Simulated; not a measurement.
# The 1T-MnI2 monolayer under a gate

Wanted: Fermi level and gate voltage of the 1T-MnI2 monolayer as it is charged.

Calculated with an electronic-structure code; plane-wave DFT, PBE-D3(BJ), built-in PAW.

## 1. The structure

The cell holds 3 atoms: 2 I and 1 Mn. Its edges and angles: a = 3.798 Å, b = 3.798 Å, c = 37.553 Å, α = 90.0°, β = 90.0°, γ = 120.0°. Vacuum lies along c.

## 2. Relaxing the slab

The starting cell is a guess, so the in-plane lattice and the atoms are relaxed first, with the slab cut off from its images along the normal.

File input.yaml:

```yaml
crystal:
  lattice:
    - [3.798453, 0.0, 0.0]
    - [-1.8992265, 3.2895567931, 0.0]
    - [0.0, 0.0, 37.5534382949]
  atoms:
    - { symbol: I, position: [0.6666666667, 0.3333333333, 0.456682551] }
    - { symbol: Mn, position: [0.0, 0.0, 0.5], spin: 4.0 }
    - { symbol: I, position: [0.3333333333, 0.6666666667, 0.543317449] }
  periodic: [true, true, false]
magnetization:
  spin_polarized: true
kpoints:
  mp_grid: { grid: [12, 12, 1] }
hamiltonian:
  xc: pbe
  dispersion: d3bj
scf:
  occupations: { method: fermi_dirac, width: 0.05 }
  convergence: { dr2_threshold: 1.0e-09 }
relax:
  f_tol: 0.004
  max_steps: 90
  cell: {}
output:
  write_potential: true
  write_density: true
  volumetric_format: npy
```

The run is started by

```bash
$ dft run input.yaml --threads 4 --pin off --max-ram 12288MiB --backend cpu --events-out ev --progress --plain --runs-dir out
```

Numbers of over 12 decimals in the logs are rounded to 6 here.

The program printed:

```text
Warning: relax.cell: scf.convergence.dr2_threshold = 1e-9 eV is looser than the 1.70790666658e-10 eV advised for a relaxation that steers and ends on the stress (1e-10 eV for each atom of the cell: 3, times the square of relax.cell.stress_2d_tol = 0.05 N/m over 13.3 Å (the atoms' height at the walk's start and 5 Å past either face), 3.773e-2 GPa, over a crystal's default 0.05). What an SCF threshold leaves in a stress goes as its square root, and in the free energy as the threshold itself, and one threshold admits the most on a small cell: [figures from the program's tests cut] Set scf.convergence.dr2_threshold to 1.70790666658e-10 eV or tighter. [rest of the remark cut]
Engine: dft, aarch64-unknown-linux-gnu
Pseudopotentials: kind: paw
Pseudopotential: I, paw, valence charge 17, recommended cutoff 420 eV (normal), I.paw
Pseudopotential: Mn, paw, valence charge 15, recommended cutoff 420 eV (normal), Mn.paw
Functional definition: PBE
  parameter kappa = 0.804
  parameter beta = 0.066725
  exchange = pbe_x(kappa = kappa, mu = beta*pi^2/3)
  correlation = pbe_c(beta = beta)
Crystal: 3 atoms, lattice volume = 469.239 Å³
Basis set: ecut = 420 eV, 9197 PW (Γ), exchange–correlation on 54×54×512 points (8 copies of the dense FFT grid, shifted against one another)
Bands: 32, of which v1, the nominal top of the filled ones, is band 25 counted from 1 (24 counted from 0)
Symmetry: 12 space group operations
Space group: P-3m1 (ITA 164), of the structure as read, at distance tolerance 7.8e-5 Å
Magnetic group: BNS 164.85 (UNI 1315), of the structure as read, at distance tolerance 7.8e-5 Å
k-points: 19 of 144
Non-local potential: I, projectors of the file, l = 0: 2, l = 1: 2, l = 2: 2, l = 3: 2
Non-local potential: Mn, projectors of the file, l = 0: 3, l = 1: 2, l = 2: 3, l = 3: 1
PAW form: soft (Blöchl's): semilocal exchange-correlation on the pseudo side does not see the compensation charge
PAW one-centre angular grid: I, 590 points (default); XC on 64 Gauss nodes
PAW one-centre angular grid: Mn, 590 points (default); XC on 64 Gauss nodes
Initial density: superposition of atomic densities (neutral atoms: chi_scale 0, normalization atom)
Starting moments: Σ|m| = 4 μB on 1 of 3 sites
Initial wavefunctions: pseudopotential atomic-orbital guess
Functional: x = pbe(κ = 0.804, μ = 0.219515), c = pbe(β = 0.066725)
iter 1 solved again at ethr=1.53e-3 eV; its pass at ethr=3.10e-3 eV (dr2=7.51e-1 eV) is discarded
SCF iter   1: F=—  HF=-18925.391456 eV  |F-HF|=—  |Δ(HF+E_count)|=         —  Δρ=1.48e-2 (↑1.48e-2 ↓6.25e-3)  dr2=7.57e-1  dr2_m=4.05e-1  M=4.739 μB ∫|m|=4.739 μB  β_m=0.30  ethr=1.53e-3  ⟨swp⟩=1.5  Hψ=11780  notcnv=0
Mixer restart at iter 1: flushing history
preconditioner: auto → LDOS  [metal: Δε(μ)=0.068 eV  Ē_g=9.020 eV  σ=0.050 eV  W_gap=0.33  n_scr=22 (ndim 8)  ℏωp=7.9 eV  f_vac=0.802  D(μ)=1.96/eV (n_scr^D=10)]
spin=Collinear: LDOS preconditioning applied to the charge; magnetization (m = ρ↑ − ρ↓) channel mixes plain (no charge-response kernel on spin).
SCF iter   2: F=—  HF=-18925.743358 eV  |F-HF|=—  |Δ(HF+E_count)|=   3.52e-1  Δρ=1.00e-2 (↑1.00e-2 ↓5.54e-3)  dr2=1.92e-1  dr2_m=2.33e-1  M=4.843 μB ∫|m|=4.843 μB  β_m=0.58  ethr=1.53e-3  ⟨swp⟩=4.1  Hψ=2510  notcnv=0  defer=20
SCF iter   3: F=—  HF=-18926.271083 eV  |F-HF|=—  |Δ(HF+E_count)|=         —  Δρ=2.44e-3 (↑1.19e-3 ↓2.44e-3)  dr2=3.87e-2  dr2_m=3.71e-3  M=4.975 μB ∫|m|=4.975 μB  β_m=0.58  ethr=3.93e-4  ⟨swp⟩=5.0  Hψ=3205  notcnv=0  defer=51
SCF iter   4: F=—  HF=-18926.266769 eV  |F-HF|=—  |Δ(HF+E_count)|=   4.31e-3  Δρ=1.53e-3 (↑1.53e-3 ↓7.67e-4)  dr2=6.15e-3  dr2_m=4.71e-3  M=4.976 μB ∫|m|=4.976 μB  β_m=0.60  ethr=7.89e-5  ⟨swp⟩=3.4  Hψ=2962  notcnv=0  defer=57
SCF iter   5: F=—  HF=-18926.272104 eV  |F-HF|=—  |Δ(HF+E_count)|=   5.33e-3  Δρ=4.26e-4 (↑3.74e-4 ↓4.26e-4)  dr2=7.00e-3  dr2_m=2.65e-4  M=4.976 μB ∫|m|=4.977 μB  β_m=0.51  ethr=1.25e-5  ⟨swp⟩=3.2  Hψ=2855  notcnv=0  defer=58
SCF iter   6: F=—  HF=-18926.271589 eV  |F-HF|=—  |Δ(HF+E_count)|=   5.16e-4  Δρ=1.50e-4 (↑1.50e-4 ↓1.34e-4)  dr2=5.67e-5  dr2_m=7.33e-5  M=4.980 μB ∫|m|=4.980 μB  β_m=0.65  ethr=1.25e-5  ⟨swp⟩=3.6  Hψ=2471  notcnv=0  defer=58
SCF iter   7: F=—  HF=-18926.271638 eV  |F-HF|=—  |Δ(HF+E_count)|=   4.94e-5  Δρ=5.85e-5 (↑5.55e-5 ↓5.85e-5)  dr2=1.46e-5  dr2_m=9.57e-6  M=4.980 μB ∫|m|=4.981 μB  β_m=0.70  ethr=1.16e-7  ⟨swp⟩=3.2  Hψ=2708  notcnv=0  defer=58
SCF iter   8: F=—  HF=-18926.271666 eV  |F-HF|=—  |Δ(HF+E_count)|=   2.85e-5  Δρ=2.37e-5 (↑2.37e-5 ↓1.69e-5)  dr2=1.21e-6  dr2_m=1.47e-6  M=4.980 μB ∫|m|=4.981 μB  β_m=0.70  ethr=2.97e-8  ⟨swp⟩=3.4  Hψ=2769  notcnv=0  defer=58
SCF iter   9: F=—  HF=-18926.271668 eV  |F-HF|=—  |Δ(HF+E_count)|=   1.09e-6  Δρ=8.01e-6 (↑8.01e-6 ↓3.81e-6)  dr2=1.52e-7  dr2_m=1.30e-7  M=4.981 μB ∫|m|=4.981 μB  β_m=0.80  ethr=2.47e-9  ⟨swp⟩=3.1  Hψ=2413  notcnv=0  defer=58
SCF iter  10: F=—  HF=-18926.271668 eV  |F-HF|=—  |Δ(HF+E_count)|=   8.76e-8  Δρ=5.63e-7 (↑4.81e-7 ↓5.63e-7)  dr2=4.48e-9  dr2_m=4.30e-10  M=4.981 μB ∫|m|=4.981 μB  β_m=0.74  ethr=3.11e-10  ⟨swp⟩=3.0  Hψ=2470  notcnv=0  defer=58
SCF iter  11: F=—  HF=-18926.271668 eV  |F-HF|=—  |Δ(HF+E_count)|=   4.65e-8  Δρ=9.61e-8 (↑9.61e-8 ↓8.55e-8)  dr2=4.71e-11  dr2_m=2.26e-11  M=4.981 μB ∫|m|=4.981 μB  β_m=0.81  ethr=9.15e-12  ⟨swp⟩=3.8  Hψ=2681  notcnv=0  defer=58
SCF iter  12: F=-18926.271668 eV  HF=-18926.271668 eV  |F-HF|=2.66e-10  |Δ(HF+E_count)|=   1.12e-9  Δρ=2.80e-8 (↑2.80e-8 ↓2.33e-8)  dr2=6.39e-12  dr2_m=1.97e-12  M=4.981 μB ∫|m|=4.981 μB  ethr=1.00e-12  ⟨swp⟩=8.2  Hψ=7248  notcnv=0
WARN: dispersion: an atom stands within reach of a switch of its C6 between two reference coordination numbers of its element: through that C6 alone, e_disp changes by 0.025 eV or more while the distances to its neighbours run over a stretch of 0.05 Å that contains this geometry (sites counted from 0 in the run's list of atoms or, in a supercell that it derives, in that cell's: here a list of 3) — site 1 (Mn): coordination number 5.768 (about 5.62 to 5.91 with every neighbour 0.05 Å farther or nearer), switch near 5.763 between the references 9.885 (weight 0.59) and 1.641 (weight 0.41), e_disp changing by some 0.16 eV. [rest of the remark cut]
SCF 1 converged in 12 iterations: F = -18926.271668 eV  dr2 = 6.39e-12
  greatest PAW one-centre occupation: 1.004 electrons in one spin orbital (limit 2), on the Mn atom at site 1 (counted from 0), in its partial waves of l = 1
[...]
preconditioner: auto → Resta (q_TF=auto, 1.829 Å⁻¹)  ε∞=1.7  [insulator: Δε(μ)=1.014 eV  Ē_g=8.646 eV  σ=0.050 eV  W_gap=1.00  n_scr=50 (ndim 8)  ℏωp=7.3 eV  f_vac=0.803  D(μ)=0.00/eV (n_scr^D=0)  ε∞_Penn≈1.7  vacuum switching on, ρ_ref=5.4e-3 e/Å³]
spin=Collinear: Resta preconditioning applied to the charge; magnetization (m = ρ↑ − ρ↓) channel mixes plain (no charge-response kernel on spin).
SCF iter   2: F=—  HF=-18926.726372 eV  |F-HF|=—  |Δ(HF+E_count)|=   3.55e-2  Δρ=1.15e-4 (↑1.14e-4 ↓1.15e-4)  dr2=2.42e-5  dr2_m=4.47e-7  M=5.000 μB ∫|m|=5.001 μB  β_m=0.52  ethr=1.62e-7  ⟨swp⟩=4.0  Hψ=2712  notcnv=0  defer=3
SCF iter   3: F=—  HF=-18926.731842 eV  |F-HF|=—  |Δ(HF+E_count)|=   5.47e-3  Δρ=5.97e-5 (↑5.94e-5 ↓5.97e-5)  dr2=4.70e-6  dr2_m=9.38e-8  M=5.000 μB ∫|m|=5.001 μB  β_m=0.61  ethr=4.95e-8  ⟨swp⟩=3.1  Hψ=2138  notcnv=0  defer=9
SCF iter   4: F=—  HF=-18926.734073 eV  |F-HF|=—  |Δ(HF+E_count)|=   2.23e-3  Δρ=2.33e-5 (↑2.33e-5 ↓2.29e-5)  dr2=1.22e-6  dr2_m=5.44e-8  M=5.000 μB ∫|m|=5.001 μB  β_m=0.78  ethr=9.60e-9  ⟨swp⟩=3.2  Hψ=2185  notcnv=0  defer=14
SCF iter   5: F=—  HF=-18926.734594 eV  |F-HF|=—  |Δ(HF+E_count)|=   5.21e-4  Δρ=6.10e-6 (↑6.10e-6 ↓2.07e-6)  dr2=2.21e-7  dr2_m=2.60e-8  M=5.000 μB ∫|m|=5.001 μB  β_m=0.65  ethr=2.50e-9  ⟨swp⟩=3.2  Hψ=2510  notcnv=0  defer=22
SCF iter   6: F=—  HF=-18926.734595 eV  |F-HF|=—  |Δ(HF+E_count)|=   1.28e-6  Δρ=9.43e-7 (↑9.43e-7 ↓7.04e-7)  dr2=1.08e-8  dr2_m=3.01e-10  M=5.000 μB ∫|m|=5.001 μB  β_m=0.69  ethr=4.51e-10  ⟨swp⟩=2.9  Hψ=2414  notcnv=0  defer=27
SCF iter   7: F=—  HF=-18926.734450 eV  |F-HF|=—  |Δ(HF+E_count)|=   1.45e-4  Δρ=7.43e-7 (↑7.43e-7 ↓5.26e-7)  dr2=1.03e-8  dr2_m=7.82e-10  M=5.000 μB ∫|m|=5.001 μB  β_m=0.83  ethr=2.21e-11  ⟨swp⟩=4.4  Hψ=3046  notcnv=0  defer=39
SCF iter   8: F=—  HF=-18926.734450 eV  |F-HF|=—  |Δ(HF+E_count)|=   1.75e-7  Δρ=3.91e-7 (↑3.91e-7 ↓2.86e-7)  dr2=3.19e-9  dr2_m=2.42e-10  M=5.000 μB ∫|m|=5.001 μB  β_m=0.91  ethr=2.09e-11  ⟨swp⟩=2.4  Hψ=1633  notcnv=0  defer=39
iter 9 met the thresholds in force, and the SCF goes on: an eigenvalue changes by 3.79 meV, over its tolerance of 0.05 meV (output.eigenvalues, Limitations)
SCF iter   9: F=-18926.734450 eV  HF=-18926.734450 eV  |F-HF|=2.35e-9  |Δ(HF+E_count)|=   1.89e-8  Δρ=1.18e-7 (↑1.18e-7 ↓8.79e-8)  dr2=2.29e-10  dr2_m=2.60e-11  M=5.000 μB ∫|m|=5.001 μB  β_m=0.96  ethr=2.04e-12  ⟨swp⟩=20.4  Hψ=9415  notcnv=0
iter 10 met the thresholds in force, and the SCF goes on: an eigenvalue changes by 0.12 meV, over its tolerance of 0.05 meV (output.eigenvalues, Limitations)
SCF iter  10: F=-18926.734450 eV  HF=-18926.734450 eV  |F-HF|=6.55e-11  |Δ(HF+E_count)|=   2.33e-9  Δρ=2.54e-8 (↑2.08e-8 ↓2.54e-8)  dr2=1.14e-11  dr2_m=5.79e-13  M=5.000 μB ∫|m|=5.001 μB  β_m=1.00  ethr=1.00e-12  ⟨swp⟩=7.0  Hψ=6168  notcnv=0
Mixer restart at iter 10: flushing history
SCF iter  11: F=-18926.734450 eV  HF=-18926.734450 eV  |F-HF|=3.64e-12  |Δ(HF+E_count)|=  1.56e-10  Δρ=2.40e-8 (↑2.40e-8 ↓9.08e-9)  dr2=3.61e-12  dr2_m=4.23e-13  M=5.000 μB ∫|m|=5.001 μB  ethr=1.00e-12  ⟨swp⟩=7.1  Hψ=5841  notcnv=0
SCF 8 converged in 11 iterations: F = -18926.734450 eV  dr2 = 3.61e-12
relax step   8: F+E_penalty+E_count = -18926.73445024 eV  Δ(F+E_penalty+E_count) = -2.717e-3 eV  max|allowed force component| = 1.115e-3 eV/Å  Δτ_max = 0.0000 Å  P = +0.026 N/m  Ω = 540.681 Å³  fix = [c, alpha, beta]  reactions: c +0.000 N/m  stress off target by 2.61e-2 N/m on what of the cell is left free  SCF on the basis re-selected at this cell (its energy is not comparable with the rows above)  (11 SCF iters)
basis re-selected at this cell: Δ(F+E_penalty+E_count) = -2.717e-3 eV, ΔP = +0.029 N/m vs the last step (what re-selecting the basis moved, of the pressure what is left beyond the Pulay correction that the steps carried, after the strain that the cell walked since its last selection, with what the two solves' SCF thresholds leave and, on support functions, any second-order correction that the steps lacked; it is no measure of the basis error at this ecutwfc). The dense FFT grid was sized anew with the basis: this SCF ran on 30×30×256 points, the steps before it on 27×27×256, so part of this shift can come from that change (see relax.cell in the input reference). [rest of the remark cut]
WARN: The output density's exchange-correlation potential varies sharply where the density is thin. Do not read a vacuum level from v_tot or v_xc, or from such a field of the output density. On a cell that repeats whose density bears no net charge and no dipole along the vacuum's axis use v_es (v_loc + v_h of the components); under efield.dipole_correction with no amplitude use v_es + v_field, which holds any externa [...]
SCF converged after 11 iterations
an eigenvalue changed by more than its tolerance at an iteration that met the thresholds in force, so the SCF went on 2 times, its first undamped step at iteration 10: the last check found none over its tolerance
Magnetization: 5.0000 μB (27.0000 up, 22.0000 down)
Absolute magnetization: 5.0008 μB (∫|ρ↑−ρ↓|, with the PAW one-centre terms)
Spin contamination: 0.0102 ħ² per cell (⟨S²⟩ above its minimum at these occupations)
Per-site moments (μB) at R_I (Å): [(0.107803, 1.189606), (4.435069, 1.189606), (0.107803, 1.189606)]
Free energy (F): -18926.734450 eV
Harris-Foulkes:  -18926.734450 eV  (|F-HF|=3.64e-12)
Internal energy: -18926.734448 eV  (E = F + TS)
E sigma→0 (E₀):  -18926.734449 eV
Entropy (-TS):   -0.000003 eV (-0.001 meV/atom)
Fermi energy:    -4.814096 eV
--- Per-component energies (eV) ---
  E_band       = -1692.425197
  E_kinetic    = 676.068076
  E_local      = -122243.041539  (includes V_loc(G=0)·N_el)
  E_nonlocal   = 72.423704
  E_hartree    = 60672.108941
  E_xc         = -365.982540
  E_vxc        = -397.522055  (∫ρ·V_xc dr)
  E_paw        = -10940.892122  (= ΣΔE_a)
  E_vpaw       = -1144.571386  (= ΣTr[D̂ρ^β])
  E_aug_tail   = -0.000008  (compensation charges beyond the density's cutoff)
  E_ewald      = 53203.367844
  E_disp       = -0.786803  (pairwise vdW)
  E_smearing   = -0.000003  (= −TS)
  E_closure    = -0.000000  (closes the sum)
  Σ components = -18926.734450   (vs F -18926.734450, Δ=0.00e0)
--- Forces (eV/Å), atoms counted from 1 ---
  atom   1  I      0.00000000    -0.00000000    -0.00111507
  atom   2  Mn     0.00000000     0.00000000     0.00000000
  atom   3  I      0.00000000     0.00000000     0.00111507
  max |Σ_I F_I| component: 0.00e0 eV/Å
--- 2D stress c σ (N/m, compression-positive) ---
        0.026120      -0.000000      -0.000000
        0.000000       0.026120      -0.000000
       -0.000000      -0.000000       0.000000
  P = ½ c Tr σ = 0.0261 N/m
--- Band table (eV; the first three rows and the last of 38) ---
  k-point 0 ↑: bands = [... 21 lower, -7.6492, -7.1484, -6.3086, -6.3086, -5.3076, -5.3076, -2.1334, -1.2607, ... 3 higher]
  k-point 1 ↑: bands = [... 21 lower, -7.7061, -7.0782, -6.5364, -6.3615, -5.5625, -5.3453, -1.8812, -0.9207, ... 3 higher]
  k-point 2 ↑: bands = [... 21 lower, -7.8161, -6.9857, -6.9264, -6.5234, -6.0219, -5.4221, -1.4486, -0.7106, ... 3 higher]
  k-point 18 ↓: bands = [... 21 lower, -7.4494, -3.7458, -3.5724, -3.5724, -3.0986, -3.0986, -0.7871, 0.7291, ... 3 higher]
  the weakly bound empty levels are not read free of the cell's end (no_gap_told)
--- Relaxed structure (7 steps of the walk, 7 accepted, 1 SCFs on fresh bases) ---
  F+E_penalty+E_count = -18926.73445024 eV   max|allowed force component| = 1.115e-3 eV/Å   (the final SCF, on the basis selected at the relaxed cell)
  cell:  # Å, volume = 540.6813 Å³
    - [4.077374, 0, 0]
    - [-2.038687, 3.531109, 0]
    - [0, 0, 37.5534382949]
  atoms:
    - { symbol: I, position: [0.666667, 0.333333, 0.455639] }
    - { symbol: Mn, position: [0, 0, 0.5] }
    - { symbol: I, position: [0.333333, 0.666667, 0.544361] }
```

Wall time 1.7 min (4 threads of Arm Neoverse V1, shared host); peak memory 1.3 GiB; 6.7 min of CPU time.

Relaxation path:

| step | energy less that of the first step (eV) | largest force component (eV/Å) | volume (Å³) |
| --- | --- | --- | --- |
| 1 | 0.0000 | 3.0271 | 469.24 |
| 2 | -0.3037 | 0.3563 | 482.56 |
| 3 | -0.4441 | 0.0922 | 520.04 |
| 4 | -0.4536 | 0.1368 | 530.62 |
| 5 | -0.4590 | 0.0742 | 538.64 |
| 6 | -0.4600 | 0.0174 | 541.06 |
| 7 | -0.4601 | 0.0014 | 540.68 |
| 8* | -0.4628 | 0.0011 | 540.68 |

Relaxation steps marked * repeat the geometry before them on a plane-wave basis chosen anew for their cell, so energy and pressure can jump there.

The run keeps the 12 symmetry operations that it works with, so distortions that break them were not tested.

| cell as run | before | after | change |
| --- | --- | --- | --- |
| a (Å) | 3.798 | 4.077 | +7.3 % |
| b (Å) | 3.798 | 4.077 | +7.3 % |

The atoms that moved most (Å, along periodic axes as changes of fractional coordinates times the final cell, across vacuum about the mean position):

| atom | dx | dy | dz | length |
| --- | --- | --- | --- | --- |
| I1 | 0.000 | 0.000 | -0.039 | 0.039 |
| I3 | 0.000 | 0.000 | 0.039 | 0.039 |

Final coordinates:

```xyz
3
Lattice="4.0774 0.0000 0.0000 -2.0387 3.5311 0.0000 0.0000 0.0000 37.5534" Properties=species:S:1:pos:R:3
I     2.0387    1.1770   17.1108
Mn    0.0000    0.0000   18.7767
I     0.0000    2.3541   20.4426
```

This step gave:

| Property | Result |
| --- | --- |
| total moment | 5.000 μB |
| site moments | 0.1078, 4.435, 0.1078 μB |

Site moment by atom:

| atom | site moment (μB) |
| --- | --- |
| I1 | 0.11 |
| Mn2 | 4.44 |
| I3 | 0.11 |

The lattice constant a goes from 3.798 to 4.077 Å.

(Continued in part 2 of 4.)

[Logs are printed without paths, hosts, clocks, repeated set-up lines and the standing remarks that a program may print on its own settings, such as how far it seeks lower states.]

[Hosts, paths, dates, database ids (printed as entryN), source tags and the programs' standing remarks are cut or masked in the printed files.]

[Maps of the electrostatic potential energy from the program leave out the sawtooth potential of an applied field or a dipole correction, so their vacuum need not be flat; planar profiles and work functions include it.]
